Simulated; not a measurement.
**Quasiparticle gap of PtSeS (1T monolayer)**

How far does one-shot GW move the PBEsol gap of PtSeS (1T monolayer)?

Calculated with an electronic-structure code; PBEsol, then G0W0 on it, plane waves, PAW.

**1. The starting structure**

The cell holds 3 atoms: 1 Pt, 1 S and 1 Se. Cell: a = 3.587 Å, b = 3.587 Å, c = 28.300 Å, α = 90.0°, β = 90.0°, γ = 120.0°. Vacuum lies along c.

The structure was relaxed with PBEsol-D3(BJ). The runs that relaxed it are not among those shown. Spin-orbit coupling is left out unless a step names it. The default PAW set here is soft_2. Its files were made with PBE. The Coulomb interaction is cut off across the vacuum.

**2. Bands along the symmetry lines**

Levels along a band path, at the cheap level, show where the edges lie and whether the meshes to come will hold them.

This step: DFT, PBEsol, plane waves, PAW.

input.yaml

```yaml
crystal:
  lattice:
    - [3.5869349981, 0.0, 0.0]
    - [-1.793467499, 3.10637683, 0.0]
    - [0.0, 0.0, 28.3]
  atoms:
    - { symbol: Pt, position: [0.0, 0.0, 0.5024055174] }
    - { symbol: S, position: [0.3333333333, 0.6666666667, 0.5449548466] }
    - { symbol: Se, position: [0.6666666667, 0.3333333333, 0.4550451534] }
  periodic: [true, true, false]
kpoints:
  mp_grid: { grid: [6, 6, 1] }
  band_path:
    path:
      - [0, 0, 0]
      - [0.5, 0, 0]
      - [0.3333333333333, 0.3333333333333, 0]
      - [0, 0, 0]
    npoints: 10
hamiltonian:
  xc: pbesol
scf:
  occupations: { method: fermi_dirac, width: 0.02 }
  n_extra_bands: 5
output:
  eigenvalues: true
  write_density: true
  write_potential: true
  elf: true
  volumetric_format: npy
```

Command:

```console
$ dft run input.yaml --threads 4 --pin off --max-ram 17510MiB --backend cpu --events-out ev --progress --plain --runs-dir out
```

Numbers of over 12 decimals in the logs are rounded to 6 here.

The log of the run:

```text
scf.n_extra_bands = 5 over 20 filled bands (N_el = 40.0): the run solves 25 bands
Engine: dft, aarch64-unknown-linux-gnu
Pseudopotentials: kind: paw
Pseudopotential: Pt, paw, valence charge 18, recommended cutoff 420 eV (normal), Pt.paw
Pseudopotential: S, paw, valence charge 6, recommended cutoff 420 eV (normal), S.paw
Pseudopotential: Se, paw, valence charge 16, recommended cutoff 420 eV (normal), Se.paw
Functional definition: PBEsol
  exchange = pbesol_x
  correlation = pbesol_c
Crystal: 3 atoms, lattice volume = 315.329 Å³
Basis set: ecut = 420 eV, 6065 PW (Γ)
Bands: 25, of which v1, the nominal top of the filled ones, is band 20 counted from 1 (19 counted from 0)
Symmetry: 6 space group operations
Space group: P3m1 (ITA 156), of the structure as read, at distance tolerance 6.8e-5 Å
k-points: 7 of 36 (time reversal used)
Non-local potential: Pt, projectors of the file, l = 0: 3, l = 1: 2, l = 2: 2, l = 3: 1
Non-local potential: S, projectors of the file, l = 0: 2, l = 1: 2, l = 2: 2
Non-local potential: Se, projectors of the file, l = 0: 2, l = 1: 2, l = 2: 3, l = 3: 1
PAW form: soft (Blöchl's): semilocal exchange-correlation on the pseudo side does not see the compensation charge
PAW frozen core: Pt, regenerated for the run's functional, and the local potential with it (the file was generated under x = pbe(κ = 0.804, μ = 0.219515), c = pbe(β = 0.066725))
PAW frozen core: S, regenerated for the run's functional, and the local potential with it (the file was generated under x = pbe(κ = 0.804, μ = 0.219515), c = pbe(β = 0.066725))
PAW frozen core: Se, regenerated for the run's functional, and the local potential with it (the file was generated under x = pbe(κ = 0.804, μ = 0.219515), c = pbe(β = 0.066725))
PAW one-centre angular grid: Pt, 590 points (default); XC on 64 Gauss nodes
PAW one-centre angular grid: S, 110 points (default); XC on 64 Gauss nodes
PAW one-centre angular grid: Se, 590 points (default); XC on 64 Gauss nodes
Initial density: superposition of atomic densities (neutral atoms: chi_scale 0, normalization atom), corrected by the library's trained network
Initial wavefunctions: pseudopotential atomic-orbital guess
Functional: x = pbesol(κ = 0.804, μ = 0.123457), c = pbesol(β = 0.046)
SCF iter   1: F=—  HF=-18694.024257 eV  |F-HF|=—  |Δ(HF+E_count)|=         —  Δρ=1.79e-3  dr2=1.45e-2  ethr=1.77e-3  ⟨swp⟩=14.9  Hψ=1381  notcnv=0
preconditioner: auto → none  [insulator: Δε(μ)=1.695 eV  Ē_g=9.834 eV  σ=0.020 eV  W_gap=1.00  n_scr=16 (ndim 8)  ℏωp=9.8 eV  f_vac=0.781  D(μ)=0.00/eV (n_scr^D=0)  ε∞_Penn≈2.0]
SCF iter   2: F=—  HF=-18694.031288 eV  |F-HF|=—  |Δ(HF+E_count)|=   7.03e-3  Δρ=1.86e-3  dr2=1.06e-1  ethr=3.64e-5  ⟨swp⟩=4.7  Hψ=505  notcnv=0  defer=7
SCF iter   3: F=—  HF=-18694.028749 eV  |F-HF|=—  |Δ(HF+E_count)|=   2.54e-3  Δρ=1.61e-3  dr2=7.71e-2  ethr=3.64e-5  ⟨swp⟩=5.4  Hψ=404  notcnv=0  defer=7
SCF iter   4: F=—  HF=-18694.024198 eV  |F-HF|=—  |Δ(HF+E_count)|=   4.55e-3  Δρ=9.12e-4  dr2=2.29e-2  ethr=3.64e-5  ⟨swp⟩=4.0  Hψ=238  notcnv=0  defer=7
SCF iter   5: F=—  HF=-18694.022613 eV  |F-HF|=—  |Δ(HF+E_count)|=   1.58e-3  Δρ=2.84e-4  dr2=1.03e-3  ethr=3.64e-5  ⟨swp⟩=3.1  Hψ=250  notcnv=0  defer=7
SCF iter   6: F=—  HF=-18694.022762 eV  |F-HF|=—  |Δ(HF+E_count)|=   1.49e-4  Δρ=8.88e-5  dr2=4.40e-5  ethr=2.57e-6  ⟨swp⟩=3.0  Hψ=303  notcnv=0  defer=7
SCF iter   7: F=—  HF=-18694.022855 eV  |F-HF|=—  |Δ(HF+E_count)|=   9.31e-5  Δρ=4.53e-5  dr2=1.04e-5  ethr=1.10e-7  ⟨swp⟩=3.4  Hψ=351  notcnv=0  defer=7
SCF iter   8: F=—  HF=-18694.022855 eV  |F-HF|=—  |Δ(HF+E_count)|=   7.71e-8  Δρ=1.57e-5  dr2=1.18e-6  ethr=2.61e-8  ⟨swp⟩=3.0  Hψ=333  notcnv=0  defer=7
SCF iter   9: F=—  HF=-18694.022855 eV  |F-HF|=—  |Δ(HF+E_count)|=   2.05e-7  Δρ=5.79e-6  dr2=2.82e-7  ethr=2.95e-9  ⟨swp⟩=3.0  Hψ=312  notcnv=0  defer=7
SCF iter  10: F=-18694.022855 eV  HF=-18694.022855 eV  |F-HF|=3.33e-9  |Δ(HF+E_count)|=   4.49e-8  Δρ=8.67e-7  dr2=4.61e-9  ethr=2.50e-10  ⟨swp⟩=13.7  Hψ=649  notcnv=0
SCF 1 converged in 10 iterations: F = -18694.022855 eV  dr2 = 4.61e-9
  greatest PAW one-centre occupation: 1.000 electrons in one spin orbital (limit 2), on the Pt atom at site 0 (counted from 0), in its partial waves of l = 0
NSCF: frozen V_eff on 31 k-points
WARN: The output density's exchange-correlation potential varies sharply where the density is thin. Do not read a vacuum level from v_tot or v_xc, or from such a field of the output density. On a cell that repeats whose density bears no net charge and no dipole along the vacuum's axis use v_es (v_loc + v_h of the components); under efield.dipole_correction with no amplitude use v_es + v_field, which holds any externa [...]
SCF converged after 10 iterations
Free energy (F): -18694.022855 eV
Harris-Foulkes:  -18694.022855 eV  (|F-HF|=3.33e-9)
Internal energy: -18694.022855 eV  (E = F + TS)
E sigma→0 (E₀):  -18694.022855 eV
Fermi energy:    -5.126774 eV
--- Per-component energies (eV) ---
  E_band       = -1335.003371
  E_kinetic    = 863.092287
  E_local      = -81204.079321  (includes V_loc(G=0)·N_el)
  E_nonlocal   = -361.578595
  E_hartree    = 39967.159935
  E_xc         = -459.780197
  E_vxc        = -487.817165  (∫ρ·V_xc dr)
  E_paw        = -11768.507351  (= ΣΔE_a)
  E_vpaw       = -78.941346  (= ΣTr[D̂ρ^β])
  E_aug_tail   = -0.000409  (compensation charges beyond the density's cutoff)
  E_ewald      = 34268.313415
  E_core_change = 1.357381  (= ΣΔE_core)
  E_smearing   = -0.000000  (= −TS)
  E_closure    = -0.000000  (closes the sum)
  Σ components = -18694.022855   (vs F -18694.022855, Δ=0.00e0)
--- Band table (eV; the first three rows and the last of 7) ---
  k-point 0: bands = [... 16 lower, -7.2511, -6.6264, -6.0968, -6.0968, -2.7765, -2.7765, -1.1237 (-1.1245°), -0.3912, ... 1 higher]
  k-point 1: bands = [... 16 lower, -7.9381, -6.4587, -6.1028, -5.9923, -4.1432, -3.1432, -0.4661 (-0.4691°), 0.2781, ... 1 higher]
  k-point 2: bands = [... 16 lower, -8.3344, -7.3792, -6.8532, -6.5364, -3.9943, -3.1983, -0.6759, 0.8178, ... 1 higher]
  k-point 6: bands = [... 16 lower, -8.7907, -8.2828, -7.0216, -6.7440, -4.2943, -3.7666, 0.4710, 2.4636, ... 1 higher]
  ° read free of the cell's end (the report's vacuum.weakly_bound_levels)
```

It took 8.1 s on 4 threads of Arm Neoverse N1, shared host; peak memory 0.56 GiB; 31 s of CPU time.

This step gave:

- filled bands: 20
- gap: 1.557 eV
- valence top at: k = (0.133, 0.133, 0.000)
- conduction bottom at: k = (0.250, 0.000, 0.000)
- least direct gap: 1.674 eV
- cell height: 28.3 Å
- thickness between outer atoms: 2.544 Å
- ionisation potential (top face): 6.334 eV
- electron affinity (top face): 4.777 eV

The gap is indirect, with the least direct gap 0.12 eV higher.

Electronic bands along the path, in eV, zero at the top of the highest nominally filled band:

```tsv
point	band 17	band 18	band 19	band 20	band 21	band 22	band 23	band 24
Γ	-1.28	-0.65	-0.12	-0.12	3.20	3.20	4.85	5.58
halfway	-2.27	-0.65	-0.38	-0.22	1.56	2.72	5.82	6.19
M	-2.40	-1.96	-1.96	-1.47	2.68	2.91	5.03	6.31
halfway	-2.57	-2.29	-1.34	-0.85	2.03	2.53	5.82	7.50
K	-2.82	-2.31	-1.05	-0.77	1.68	2.21	6.45	8.44
halfway	-2.30	-0.94	-0.68	-0.02	1.85	2.05	6.35	6.77
Γ	-1.28	-0.65	-0.12	-0.12	3.20	3.20	4.85	5.58
```

Electrostatic potential energy in the ca plane at fractional y = 0.000, with atoms of Pt within 0.2 Å of it. With pseudopotentials it is smooth inside the atoms' cores, unlike the true potential.

Ten even steps from '0' (-46 eV) to '9' (0 eV), each cell a mean:
```
99999999999999999999971000289999999999999999
99999999999999999999985102689999999999999999
99999999999999999998888777889999999999999999
99999999999999999998778898888999999999999999
99999999999999999998778998888999999999999999
99999999999999999998888888888999999999999999
99999999999999999999887435789999999999999999
99999999999999999999972000489999999999999999
99999999999999999999960000179999999999999999
```
Columns run along c (16.0 Å, from fractional 0.20 to 0.76 of the cell; values clipped at the 3rd and 97th percentile), rows up along a (3.6 Å). Atoms in or near the plane, at fractional coordinates: Pt at (0.50, 0.00).

Valence density in the ca plane at fractional y = 0.000, with atoms of Pt within 0.2 Å of it. It is the smooth field of the valence electrons, not physical close to the nuclei.

Ten steps, logarithmic in the rise over the least value, from '0' (0 e/Å³) to '9' (11 e/Å³), each cell a mean:
```
00000000000000001368997421000000000000000000
00000000000000011246775321000000000000000000
00000000000000112233433321100000000000000000
00000000000000123332222322100000000000000000
00000000000000123332222332100000000000000000
00000000000000122333333322100000000000000000
00000000000000012234554321000000000000000000
00000000000000011257886421000000000000000000
00000000000000001369998521000000000000000000
```
Columns run along c (16.0 Å, from fractional 0.24 to 0.81 of the cell), rows up along a (3.6 Å). Atoms in or near the plane, at fractional coordinates: Pt at (0.50, 0.00).

**3. G0W0 on the 6×6×1 mesh**

G0W0 replaces the xc potential by the self-energy, built once from these orbitals. Only a window of levels is corrected, while the sums run over the empty bands that the input names.

This step: G0W0 on PBEsol, plane waves, PAW.

input.yaml, the sections that differ from step 2:

```yaml
kpoints:
  mp_grid: { grid: [6, 6, 1] }
scf:
  occupations: { method: fixed }
  convergence: { dr2_threshold: 1.0e-10 }
gw:
  n_empty_bands: 465
  ecut_chi: 75.0
  qp_bands: [v2, c2]
  qp_kpoints: band_edges
  screening: { model: contour_deformation }
# crystal, hamiltonian: as in step 2
# output: removed
```

The log of the run:

```text
[...]
Crystal: 3 atoms, lattice volume = 315.329 Å³
Basis set: ecut = 420 eV, 6065 PW (Γ)
Bands: 24, of which v1, the nominal top of the filled ones, is band 20 counted from 1 (19 counted from 0)
Symmetry: 6 space group operations
[...]
k-points: 7 of 36 (time reversal used)
[...]
SCF iter   1: F=—  HF=-18694.023338 eV  |F-HF|=—  |Δ(HF+E_count)|=         —  Δρ=1.77e-3  dr2=1.42e-2  ethr=1.77e-3  ⟨swp⟩=7.6  Hψ=950  notcnv=0  defer=13
[...]
SCF iter  13: F=-18694.022855 eV  HF=-18694.022855 eV  |F-HF|=7.28e-12  |Δ(HF+E_count)|=  2.91e-11  Δρ=4.83e-8  dr2=9.41e-12  ethr=1.00e-12  ⟨swp⟩=15.1  Hψ=851  notcnv=0
SCF 1 converged in 13 iterations: F = -18694.022855 eV  dr2 = 9.41e-12
[...]
NSCF: frozen V_eff on 7 k-points
G₀W₀ screening: q 1/7
[... further progress lines ...]
SCF converged after 13 iterations
Free energy (F): -18694.022855 eV
[...]
Internal energy: -18694.022855 eV  (E = F + TS)
E sigma→0 (E₀):  -18694.022855 eV
Fermi energy:    -5.992345 eV
[...]
--- Band table (eV; the first three rows and the last of 7) ---
  k-point 0: bands = [... 16 lower, -7.2511, -6.6264, -6.0968, -6.0968, -2.7766, -2.7766, -1.1237, -0.3912]
  k-point 1: bands = [... 16 lower, -7.9381, -6.4588, -6.1028, -5.9923, -4.1433, -3.1432, -0.4661, 0.2781]
  k-point 2: bands = [... 16 lower, -8.3344, -7.3792, -6.8532, -6.5364, -3.9944, -3.1983, -0.6760, 0.8178]
  k-point 6: bands = [... 16 lower, -8.7907, -8.2828, -7.0216, -6.7440, -4.2944, -3.7667, 0.4710, 2.4636]
--- G₀W₀: contour deformation, 7 samples at zero and on the imaginary axis and 1 off it, 36 q-points, 465 empty bands' worth ---
  eigenvalues of the whole cell's RPA ε∞ on this k-mesh (on a slab, of 1 + 4πα/V) = 1.1581, 3.9136, 3.9136; static W/v taken at q = 0 is 0.474449
  bands read: the sum over 485 bands ends inside a degenerate multiplet in 1 slot, whose members it reads at an even weight; the widest, k=0: bands 485 to 486 (counted from 1) at 1/2 each
  gw.qp_kpoints: band_edges: 6 of 7 stored k-points solved, in 1 pass; an edge of the gap read off the rows below is read off those points alone
    valence top: of the k-points left out ik 3 came nearest to being solved in a further pass, in band 20 (counted from 1, as in the quasiparticle table): it holds the edge there only if its correction is more favourable than any solved in that band by at least 1.408 eV; those differ by 0.059 eV
    conduction bottom: of the k-points left out ik 3 came nearest to being solved in a further pass, in band 21 (counted from 1, as in the quasiparticle table): it holds the edge there only if its correction is more favourable than any solved in that band by at least 0.994 eV; those differ by 0.032 eV
    ik  band        ε_KS         Σx   Σc(E_QP)       V_xc       Z   E_QP_lin       E_QP  E_QP is
     0    19     -6.0968   -18.1250     1.4002   -16.4466  0.7147    -6.3778    -6.3750  root
     0    20     -6.0968   -18.1250     1.4002   -16.4466  0.7147    -6.3778    -6.3750  root
     0    21     -2.7766   -16.8939    -3.2034   -20.7664  0.6806    -2.0849    -2.1075  root
     0    22     -2.7766   -16.8939    -3.2034   -20.7664  0.6806    -2.0849    -2.1075  root
     1    19     -6.1028   -20.0200     1.7984   -17.9408  0.7159    -6.3865    -6.3837  root
     1    20     -5.9923   -21.2213     2.2787   -18.6215  0.7068    -6.3174    -6.3135  root
     1    21     -4.1433   -16.1151    -2.6882   -19.4464  0.7255    -3.4844    -3.5002  root
     1    22     -3.1432   -16.2928    -3.2064   -20.1706  0.6966    -2.4379    -2.4719  root
     2    19     -6.8532   -22.0771     2.5166   -19.2607  0.7061    -7.1569    -7.1530  root
     2    20     -6.5364   -21.5281     2.5765   -18.6148  0.6978    -6.8783    -6.8732  root
     2    21     -3.9944   -16.4559    -2.8190   -19.9138  0.7188    -3.3388    -3.3555  root
     2    22     -3.1983   -16.2847    -3.2832   -20.2443  0.6951    -2.4895    -2.5220  root
     4    19     -6.6572   -24.0347     2.9917   -20.7297  0.7024    -6.9747    -6.9704  root
     4    20     -5.9983   -20.5088     2.1206   -18.0624  0.7093    -6.3282    -6.3242  root
     4    21     -4.1278   -15.2759    -2.8742   -18.7910  0.7221    -3.4705    -3.4868  root
     4    22     -3.9224   -16.2223    -3.0051   -19.8953  0.7176    -3.2353    -3.2545  root
     5    19     -7.4433   -22.3198     3.0672   -18.9194  0.6771    -7.7821    -7.7765  root
     5    20     -6.5415   -23.0086     2.7751   -19.9175  0.7022    -6.8618    -6.8575  root
     5    21     -4.0741   -15.7889    -2.8800   -19.3058  0.7185    -3.4206    -3.4372  root
     5    22     -3.4377   -16.7817    -3.3445   -20.8219  0.7018    -2.7142    -2.7419  root
     6    19     -7.0216   -25.4150     3.3806   -21.7180  0.6988    -7.3426    -7.3380  root
     6    20     -6.7440   -25.4829     3.4359   -21.7378  0.6935    -7.0577    -7.0531  root
     6    21     -4.2944   -15.8900    -2.9569   -19.4936  0.7182    -3.6310    -3.6477  root
     6    22     -3.7667   -16.0250    -3.1820   -19.8907  0.7131    -3.0616    -3.0830  root
```

Elapsed: 8 min, on 4 threads; peak memory 4.7 GiB; 31 min of CPU time.

This step gave:

| Property | Result |
| --- | --- |
| bands summed | 485 |
| plane waves in the screening matrix | 501 |
| q-points in the mesh | 36 |
| G0W0 gap on the mesh | 2.666 eV |
| k of the valence top | 0, 0.1667, 0 |
| k of the conduction bottom | 0.3333, 0.3333, 0 |
| starting gap on the mesh | 1.698 eV |
| Z at the valence top | 0.7068 |
| Z at the conduction bottom | 0.7182 |
| least direct G0W0 gap on the computed points | 2.813 eV |

The gap on the mesh goes from 1.70 eV to 2.67 eV, a correction of +0.97 eV. Between the two edge states, bare exchange in place of the xc potential would open the gap by 6.20 eV, and correlation takes back 5.24 eV. The start differs from the 1.56 eV found before because this mesh misses an edge.

(Continued in part 2 of 2.)

[Paths, hosts, dates, memory and timing lines, banners, echoed tables and standing remarks are left out of the program output.]

[Logs are printed without paths, hosts, clocks, repeated set-up lines and the standing remarks that a program may print on its own settings, such as how far it seeks lower states.]

[Runs of the session that timed out or met a known fault of the program may be left out.]

[Cells called generated may have been cut or substituted from an entry of the Crystallography Open Database or the Materials Project.]

[Hosts, paths, dates, database ids (printed as entryN), source tags and the programs' standing remarks are cut or masked in the printed files.]
